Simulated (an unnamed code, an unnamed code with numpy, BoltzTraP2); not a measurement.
# Band extrema and thermoelectric coefficients of AlGaN2 (invented, alpha-NaFeO2 type), part 3 of 3

Aim: where do the bands of AlGaN2 (invented, alpha-NaFeO2 type) have their extrema, how heavy are electrons and holes, and what Seebeck coefficient follows?

unnamed code; DFT PBEsol, scalar-relativistic, plane waves, PAW.

So far. Step 6 (Band mesh and path): On this path the gap is indirect, 2.33 eV, with the valence top between Γ and S0 and the conduction bottom at F. The least direct gap is 2.81 eV. Step 9 (Effective masses): The refined gap is 2.317 eV, 210 meV under the value on the ground-state mesh, which misses an extremum.

### 10. Transport from the interpolated bands

Boltzmann transport with one relaxation time: doping only moves the chemical potential, and τ drops out of the Seebeck and Hall coefficients.

This step: DFT PBEsol, scalar-relativistic, plane waves, PAW (unnamed code with numpy post-processing).

Numbers from this step:

```yaml
hole_density_of_states_mass_at_300_k: 6.31 m_e, all valleys
electron_density_of_states_mass_at_300_k: 0.711 m_e, all valleys; rough where light
gap_used: 2.317 eV
```

Rigid bands, constant relaxation time; rows that the mesh does not resolve are left out; y agrees with x. Transport, by row, the first 40 of 48 rows:

| T (K) | doping (cm^-3, + holes) | mu - E_VBM (eV) | S x (uV/K) | S z (uV/K) | sigma/tau x (1/(Ω m s)) | sigma/tau z (1/(Ω m s)) | kappa_e/tau x (W/(m K s)) | kappa_e/tau z (W/(m K s)) | S² sigma/tau x (W/(m K² s)) | S² sigma/tau z (W/(m K² s)) | R_H, B along z (cm³/C) | Lorenz number (1e-8 V²/K²) | conductivity mass (m_e) | minority/majority carriers | mean S with tau ~ 1/DOS (uV/K) |
| --- | --- | --- | --- | --- | --- | --- | --- | --- | --- | --- | --- | --- | --- | --- | --- |
| 300 | -1.00e21 | 2.791 | -22.6 | -22.6 | 7.03e19 | 7.86e19 | 5.11e14 | 5.70e14 | 3.58e10 | 4.01e10 | -0.00612 | 2.42 | 0.386 | 5.20e-48 | -11.6 |
| 300 | -3.00e20 | 2.538 | -48 | -48.2 | 2.32e19 | 2.58e19 | 1.63e14 | 1.81e14 | 5.35e10 | 5.98e10 | -0.0205 | 2.34 | 0.351 | 3.10e-43 | -29.1 |
| 300 | -1.00e20 | 2.421 | -93.2 | -93.4 | 8.06e18 | 8.91e18 | 5.24e13 | 5.81e13 | 7.00e10 | 7.78e10 | -0.0613 | 2.17 | 0.338 | 8.50e-41 | -64.1 |
| 300 | -3.00e19 | 2.353 | -169.7 | -169.8 | 2.47e18 | 2.72e18 | 1.47e13 | 1.62e13 | 7.10e10 | 7.86e10 | -0.204 | 1.98 | 0.331 | 4.00e-39 | -131.4 |
| 300 | -1.00e19 | 2.313 | -255 | -255.1 | 8.27e17 | 9.13e17 | 4.70e12 | 5.20e12 | 5.38e10 | 5.94e10 | -0.613 | 1.9 | 0.329 | 5.60e-38 | -211.7 |
| 300 | -3.00e18 | 2.277 | -355.3 | -355.3 | 2.49e17 | 2.74e17 | 1.39e12 | 1.53e12 | 3.14e10 | 3.46e10 | -2.04 | 1.86 | 0.329 | 7.30e-37 | -309.7 |
| 300 | -1.00e18 | 2.248 | -448.9 | -448.9 | 8.29e16 | 9.15e16 | 4.60e11 | 5.09e11 | 1.67e10 | 1.84e10 | -6.14 | 1.85 | 0.329 | 6.90e-36 | -402.6 |
| 300 | -1.00e17 | 2.188 | -646.8 | -646.9 | 8.29e15 | 9.16e15 | 4.59e10 | 5.07e10 | 3.47e9 | 3.83e9 | -61.4 | 1.85 | 0.328 | 7.00e-34 | -600.2 |
| 300 | 1.00e17 | 0.2142 | 911.8 | 951.3 | 3.56e15 | 2.72e15 | 1.88e10 | 1.48e10 | 2.96e9 | 2.46e9 | 44.6 | 1.77 | 0.859 | 7.00e-34 | 850.5 |
| 300 | 1.00e18 | 0.1547 | 713.4 | 752.9 | 3.56e16 | 2.72e16 | 1.88e11 | 1.48e11 | 1.81e10 | 1.54e10 | 4.46 | 1.77 | 0.859 | 7.00e-36 | 652.2 |
| 300 | 3.00e18 | 0.1262 | 618.8 | 658.2 | 1.07e17 | 8.18e16 | 5.63e11 | 4.45e11 | 4.08e10 | 3.54e10 | 1.49 | 1.77 | 0.859 | 7.80e-37 | 557.8 |
| 300 | 1.00e19 | 0.095 | 515.4 | 554.5 | 3.55e17 | 2.73e17 | 1.87e12 | 1.48e12 | 9.43e10 | 8.39e10 | 0.445 | 1.77 | 0.86 | 7.00e-38 | 454.9 |
| 300 | 3.00e19 | 0.0661 | 421.5 | 459.9 | 1.06e18 | 8.21e17 | 5.60e12 | 4.46e12 | 1.89e11 | 1.74e11 | 0.148 | 1.77 | 0.862 | 7.60e-39 | 362.6 |
| 300 | 1.00e20 | 0.0334 | 320.4 | 356.6 | 3.49e18 | 2.77e18 | 1.85e13 | 1.50e13 | 3.59e11 | 3.52e11 | 0.0443 | 1.78 | 0.866 | 6.40e-40 | 266.6 |
| 300 | 3.00e20 | 6.00e-4 | 231.8 | 262.9 | 1.02e19 | 8.52e18 | 5.46e13 | 4.64e13 | 5.48e11 | 5.89e11 | 0.0146 | 1.79 | 0.878 | 6.00e-41 | 189.5 |
| 300 | 1.00e21 | -0.0452 | 142.4 | 163.2 | 3.20e19 | 3.01e19 | 1.80e14 | 1.70e14 | 6.49e11 | 8.01e11 | 0.00428 | 1.88 | 0.899 | 3.10e-42 | 118.2 |
| 600 | -1.00e21 | 2.786 | -44.4 | -44.9 | 7.00e19 | 7.82e19 | 9.85e14 | 1.10e15 | 1.38e11 | 1.57e11 | -0.00612 | 2.35 | 0.388 | 4.40e-24 | -23.6 |
| 600 | -3.00e20 | 2.528 | -91.4 | -91.7 | 2.29e19 | 2.55e19 | 2.98e14 | 3.31e14 | 1.92e11 | 2.14e11 | -0.0205 | 2.17 | 0.355 | 2.20e-21 | -59.9 |
| 600 | -1.00e20 | 2.4 | -159.2 | -159.6 | 7.91e18 | 8.76e18 | 9.45e13 | 1.05e14 | 2.01e11 | 2.23e11 | -0.0614 | 1.99 | 0.344 | 7.70e-20 | -119.4 |
| 600 | -3.00e19 | 2.311 | -251.3 | -251.6 | 2.41e18 | 2.66e18 | 2.73e13 | 3.03e13 | 1.52e11 | 1.69e11 | -0.205 | 1.89 | 0.339 | 1.50e-18 | -206.5 |
| 600 | -1.00e19 | 2.246 | -342.3 | -342.6 | 8.06e17 | 8.91e17 | 8.96e12 | 9.94e12 | 9.44e10 | 1.05e11 | -0.614 | 1.86 | 0.338 | 1.50e-17 | -295.7 |
| 600 | -3.00e18 | 2.181 | -444.8 | -445.1 | 2.42e17 | 2.68e17 | 2.67e12 | 2.97e12 | 4.79e10 | 5.30e10 | -2.05 | 1.84 | 0.337 | 1.80e-16 | -397.4 |
| 600 | -1.00e18 | 2.123 | -539.1 | -539.4 | 8.07e16 | 8.93e16 | 8.90e11 | 9.87e11 | 2.35e10 | 2.60e10 | -6.14 | 1.84 | 0.337 | 1.60e-15 | -491.5 |
| 600 | -1.00e17 | 2.003 | -737.3 | -737.6 | 8.08e15 | 8.93e15 | 8.89e10 | 9.86e10 | 4.39e9 | 4.86e9 | -61.4 | 1.84 | 0.337 | 1.70e-13 | -689.7 |
| 600 | 1.00e17 | 0.4819 | 997.7 | 1019 | 3.09e15 | 3.00e15 | 2.92e10 | 2.86e10 | 3.07e9 | 3.12e9 | 42.5 | 1.58 | 0.922 | 1.70e-13 | 964.3 |
| 600 | 1.00e18 | 0.3629 | 799.3 | 820.6 | 3.09e16 | 3.00e16 | 2.92e11 | 2.86e11 | 1.97e10 | 2.02e10 | 4.25 | 1.58 | 0.922 | 1.70e-15 | 765.9 |
| 600 | 3.00e18 | 0.306 | 704.6 | 725.9 | 9.26e16 | 9.00e16 | 8.76e11 | 8.59e11 | 4.60e10 | 4.74e10 | 1.42 | 1.58 | 0.922 | 1.80e-16 | 671.2 |
| 600 | 1.00e19 | 0.2437 | 600.9 | 622.2 | 3.08e17 | 3.00e17 | 2.92e12 | 2.87e12 | 1.11e11 | 1.16e11 | 0.425 | 1.58 | 0.922 | 1.70e-17 | 567.6 |
| 600 | 3.00e19 | 0.1865 | 506.4 | 527.5 | 9.25e17 | 9.01e17 | 8.76e12 | 8.61e12 | 2.37e11 | 2.51e11 | 0.142 | 1.58 | 0.922 | 1.80e-18 | 473.4 |
| 600 | 1.00e20 | 0.1231 | 403.2 | 423.8 | 3.07e18 | 3.01e18 | 2.92e13 | 2.88e13 | 4.99e11 | 5.40e11 | 0.0424 | 1.59 | 0.924 | 1.60e-19 | 371.1 |
| 600 | 3.00e20 | 0.0631 | 309.9 | 329.3 | 9.13e18 | 9.07e18 | 8.78e13 | 8.75e13 | 8.77e11 | 9.84e11 | 0.0141 | 1.6 | 0.928 | 1.70e-20 | 280.2 |
| 600 | 1.00e21 | -0.0107 | 210.5 | 226.5 | 2.96e19 | 3.06e19 | 2.95e14 | 3.04e14 | 1.31e12 | 1.57e12 | 0.00415 | 1.66 | 0.94 | 1.20e-21 | 186.5 |
| 900 | -1.00e21 | 2.777 | -65.8 | -66.5 | 6.93e19 | 7.75e19 | 1.41e15 | 1.58e15 | 3.00e11 | 3.42e11 | -0.00612 | 2.26 | 0.391 | 5.60e-16 | -36.6 |
| 900 | -3.00e20 | 2.51 | -127.6 | -128.1 | 2.26e19 | 2.51e19 | 4.16e14 | 4.64e14 | 3.67e11 | 4.11e11 | -0.0205 | 2.05 | 0.361 | 5.80e-14 | -88.6 |
| 900 | -1.00e20 | 2.366 | -205.3 | -205.8 | 7.74e18 | 8.58e18 | 1.34e14 | 1.49e14 | 3.26e11 | 3.64e11 | -0.0615 | 1.92 | 0.351 | 1.10e-12 | -160.5 |
| 900 | -3.00e19 | 2.25 | -302.3 | -302.8 | 2.35e18 | 2.60e18 | 3.92e13 | 4.37e13 | 2.15e11 | 2.39e11 | -0.205 | 1.86 | 0.347 | 1.70e-11 | -254.6 |
| 900 | -1.00e19 | 2.158 | -395 | -395.4 | 7.86e17 | 8.70e17 | 1.30e13 | 1.44e13 | 1.23e11 | 1.36e11 | -0.614 | 1.84 | 0.346 | 1.60e-10 | -346.2 |
| 900 | -3.00e18 | 2.063 | -498 | -498.4 | 2.36e17 | 2.61e17 | 3.88e12 | 4.32e12 | 5.85e10 | 6.49e10 | -2.05 | 1.83 | 0.346 | 1.90e-9 | -448.9 |
| 900 | -1.00e18 | 1.977 | -592.4 | -592.9 | 7.87e16 | 8.71e16 | 1.29e12 | 1.44e12 | 2.76e10 | 3.06e10 | -6.14 | 1.83 | 0.346 | 1.70e-8 | -543.3 |
| 900 | -1.00e17 | 1.798 | -790.8 | -791.2 | 7.87e15 | 8.72e15 | 1.29e11 | 1.44e11 | 4.92e9 | 5.46e9 | -61.4 | 1.83 | 0.346 | 1.70e-6 | -741.5 |

Mean of the diagonal. Seebeck coefficient against p-type doping:

```csv
p-type doping (cm^-3),300 K (μV/K),600 K (μV/K),900 K (μV/K)
1.0e17,925,1005,1048
1.0e18,727,806,849
3.0e18,632,712,755
1.0e19,528,608,651
3.0e19,434,513,556
1.0e20,332,410,453
3.0e20,242,316,358
1.0e21,149,216,256
```

Table of density of states by energy, zero at the valence-band maximum; read off at these points:

```csv
energy (eV),density of states (states/eV/cell)
-1.40,2.10
-1.20,2.20
-1.00,2.24
-0.90,2.31
-0.80,2.26
-0.60,2.11
-0.40,1.59
-0.20,1.57
0.00,0.107
0.20,0
0.40,0
0.60,0
0.80,0
1.00,0
1.20,0
1.40,0
1.60,0
1.80,0
2.00,0
2.20,0
2.40,0.0430
2.60,0.074
2.80,0.119
3.00,0.157
3.20,0.187
3.40,0.236
3.60,0.275
3.80,0.346
```

Settings: bands on 18×18×18 points, 3248 star functions (5 a point), sums on 120×120×120; no shift of the gap.

The thermal density-of-states mass of electrons, 0.71 mₑ, agrees with 0.71 mₑ from the curvature and the valley count.

### 11. The same bands in BoltzTraP2

BoltzTraP2 reads the same dense bands, as an independent check.

This step: DFT PBEsol, scalar-relativistic, plane waves, PAW; rigid bands, constant relaxation time (BoltzTraP2 26.3.1).

On the command line:

```sh
$ btp2 -vv -n 2 interpolate -m 3 -e -0.11 -E 0.11 boltztrap.boltztrap
$ btp2 -vv -n 2 integrate interpolation.bt2 300:801:250
```

Numbers of over 12 decimals in the logs are rounded to 6 here.

The log of the run:

```text
[... loader messages cut ...]
INFO    │ successfully loaded a VASP calculation
INFO    │ Fermi energy: 0.488281
INFO    │ Number of independent second-order linear response tensors: 2
INFO    │ Nvalence (before BANDANA) = 26.0
INFO    │ BANDANA output
INFO    │ 8 0.179033 0.423843 True
INFO    │ 9 0.236990 0.423843 True
INFO    │ 10 0.266516 0.438159 True
INFO    │ 11 0.306180 0.444537 True
INFO    │ 12 0.360883 0.445606 True
INFO    │ 13 0.530955 0.674106 True
INFO    │ Nvalence (after BANDANA chops off low and high lying bands) = 10.0
INFO    │ there are 580 irreducible k points in the input
INFO    │ 1740 irreducible k points have been requested
INFO    │ 12 unique rotations
INFO    │ 20880 total k points in the sphere
INFO    │ 1861 irreducible k points have been generated
INFO    │ the interpolation took 1.14 s
INFO    │ about to save the results to <dir>
INFO    │ saving the results took 0.107 s
INFO    │ successfully loaded a BT2 calculation
INFO    │ Fermi energy: 0.488281
INFO    │ sucessfully loaded interpolation.bt2
INFO    │ rebuilding the bands took 0.584 s
INFO    │ computing the DOS took 0.43 s
INFO    │ smoothing the DOS took 0.00096 s
INFO    │ Temperatures: [300. 550. 800.]
INFO    │ Fermi level from DFT: 0.488281
INFO    │ Refined Fermi level: 0.488801
INFO    │ Intrinsic chemical potential for each T: [0.4888011 0.4888011 0.4888011]
INFO    │ Chemical potentials: [0.20274602 0.2032208  0.20369558 0.20417036 0.20464514 0.20511992
INFO    │  ...
INFO    │ computing the FD moments took 0.596 s
INFO    │ trace output file: interpolation.trace
INFO    │ conductivity/seebeck output file: interpolation.condtens
INFO    │ Hall coefficient output file: interpolation.halltens
INFO    │ JSON output file: interpolation.btj
```

Wall time 8.1 s (2 threads of Arm Neoverse N1, shared host); peak memory 0.45 GiB; 8.8 s of CPU time.

Resolved: 1.6 or more steps of the interpolation mesh to the thermal or Fermi wavevector, and some 400 points in the thermal shell; interpolated between the rows of .condtens and .halltens to the stated doping; y agrees with x. Transport, by row:

```csv
T (K),"doping (cm^-3, + holes)",mu - E_VBM (eV),S x (uV/K),S z (uV/K),sigma/tau x (1/(Ω m s)),sigma/tau z (1/(Ω m s)),kappa_e/tau x (W/(m K s)),kappa_e/tau z (W/(m K s)),"R_H xyz, B along z (cm³/C)",resolved by the mesh
300,-1.00e21,2.79,-13.5,-30.6,7.57e19,7.54e19,4.78e14,6.00e14,-0.0057,no
300,-3.00e20,2.537,-57.1,-44,2.16e19,2.56e19,1.74e14,1.82e14,-0.0219,no
300,-1.00e20,2.421,-104,-95.5,8.10e18,9.02e18,4.96e13,5.89e13,-0.0609,no
300,-3.00e19,2.352,-166.5,-166.7,2.43e18,2.76e18,1.50e13,1.68e13,-0.208,no
300,-1.00e19,2.312,-255.3,-248.7,8.14e17,9.46e17,4.54e12,5.54e12,-0.623,no
300,-1.00e18,2.247,-451.7,-440.4,8.05e16,9.64e16,4.35e11,5.47e11,-6.33,no
300,1.00e18,0.1548,716.3,751.9,3.55e16,2.75e16,1.74e11,1.49e11,4.38,no
300,1.00e19,0.0951,518,553.6,3.55e17,2.76e17,1.75e12,1.50e12,0.437,no
300,3.00e19,0.0662,423.5,459.1,1.06e18,8.30e17,5.26e12,4.52e12,0.145,no
300,1.00e20,0.0334,320.6,355.9,3.53e18,2.80e18,1.78e13,1.52e13,0.0431,no
300,3.00e20,7.00e-4,229.2,262.4,1.04e19,8.60e18,5.47e13,4.67e13,0.0142,no
300,1.00e21,-0.0453,141.5,162.8,3.18e19,3.03e19,1.85e14,1.71e14,0.0043,no
550,-1.00e21,2.787,-37.6,-41.6,7.11e19,7.82e19,8.94e14,1.02e15,-0.00604,no
550,-3.00e20,2.53,-86.2,-83.7,2.28e19,2.54e19,2.78e14,3.11e14,-0.0206,no
550,-1.00e20,2.405,-150.5,-149.4,7.94e18,8.86e18,8.61e13,9.75e13,-0.0613,no
550,-3.00e19,2.319,-241.6,-239,2.39e18,2.70e18,2.50e13,2.85e13,-0.207,no
550,-1.00e19,2.258,-332.2,-328.7,8.00e17,9.10e17,8.20e12,9.41e12,-0.621,no
550,-1.00e18,2.145,-528.8,-524.7,8.00e16,9.14e16,8.10e11,9.36e11,-6.22,no
550,1.00e18,0.3267,788.8,811.7,3.15e16,3.00e16,2.73e11,2.62e11,4.25,yes
550,1.00e19,0.2174,590.5,613.5,3.15e17,3.00e17,2.75e12,2.65e12,0.424,yes
550,3.00e19,0.165,496,518.9,9.43e17,9.02e17,8.26e12,7.97e12,0.141,yes
550,1.00e20,0.1068,392.9,415.2,3.13e18,3.01e18,2.76e13,2.67e13,0.0424,yes
550,3.00e20,0.0513,299.8,320.8,9.30e18,9.10e18,8.30e13,8.13e13,0.0141,yes
550,1.00e21,-0.0177,201.4,218.1,3.00e19,3.08e19,2.79e14,2.83e14,0.00417,yes
800,-1.00e21,2.78,-58.1,-59.2,6.98e19,7.78e19,1.27e15,1.42e15,-0.0061,yes
800,-3.00e20,2.517,-116.7,-116.3,2.26e19,2.52e19,3.78e14,4.24e14,-0.0205,no
800,-1.00e20,2.378,-191.7,-190.9,7.78e18,8.68e18,1.20e14,1.35e14,-0.0616,no
800,-3.00e19,2.272,-287.9,-286.2,2.36e18,2.64e18,3.51e13,3.97e13,-0.206,no
800,-1.00e19,2.189,-380.2,-378.2,7.87e17,8.86e17,1.16e13,1.31e13,-0.618,no
800,-1.00e18,2.027,-577.6,-575.3,7.88e16,8.88e16,1.15e12,1.31e12,-6.19,no
800,1.00e18,0.5123,830.8,847.2,2.92e16,3.03e16,3.58e11,3.76e11,4.14,yes
800,1.00e19,0.3534,632.7,649.1,2.92e17,3.04e17,3.62e12,3.81e12,0.414,yes
800,3.00e19,0.2774,538.1,554.4,8.76e17,9.11e17,1.09e13,1.14e13,0.138,yes
800,1.00e20,0.1933,434.7,450.7,2.92e18,3.04e18,3.63e13,3.83e13,0.0413,yes
800,3.00e20,0.1146,340.8,356.2,8.69e18,9.13e18,1.09e14,1.16e14,0.0137,yes
800,1.00e21,0.0211,239.8,253.1,2.84e19,3.05e19,3.68e14,3.98e14,0.00407,yes
```

### 12. What came out

- gap: 2.317 eV, indirect
- valence-band maximum: k = (0.3, 0.39, 0.39)
- conduction-band minimum: F
- electron masses (mₑ): 0.244, 0.289, 0.551
- electron valleys: 3
- hole masses (mₑ): 0.376, 2.41, 3.41
- hole valleys: 6
- Seebeck coefficient at 300 K, n-type 1e19 cm⁻³ (x, y, z): -255, -255, -255 µV/K
- Seebeck coefficient at 300 K, p-type 1e19 cm⁻³ (x, y, z): 515, 515, 554 µV/K

What this shows: AlGaN2 (invented, alpha-NaFeO2 type) has an indirect gap of 2.32 eV at this level, from k = (0.3, 0.39, 0.39) to F, with conductivity masses of 0.32 mₑ (from the curvature) for electrons and 0.89 mₑ for holes. The conduction valley is anisotropic: its heaviest mass is 2.3 times its lightest. At 1e20 cm⁻³ and 300 K the power factor over τ is larger for holes, by a factor of 4.9; equal relaxation times are assumed, which favours heavy bands. Between 1e17 and 1e18 cm⁻³ the Seebeck coefficient of holes falls by 198 µV/K, the (k/e) ln 10 = 198 µV/K a decade of a non-degenerate gas. Semilocal functionals usually give gaps that are too small, and light masses that are too light along with them. Spin–orbit coupling is left out, which can shift and split bands of the heavier elements. The structure was built on a prototype and is not known to exist; its stability against other structures was not tested. Heavy hole masses rest on level differences of a few meV, which the changing plane-wave count disturbs at this cutoff; they can be off by a quarter.

[Launcher and loader lines and one remark on files are left out of these logs.]

[Logs are printed without paths, hosts, clocks, repeated set-up lines and the standing remarks that a program may print on its own settings, such as how far it seeks lower states.]

[Hosts, paths, dates, database ids (printed as entryN), source tags and the programs' standing remarks are cut or masked in the printed files.]
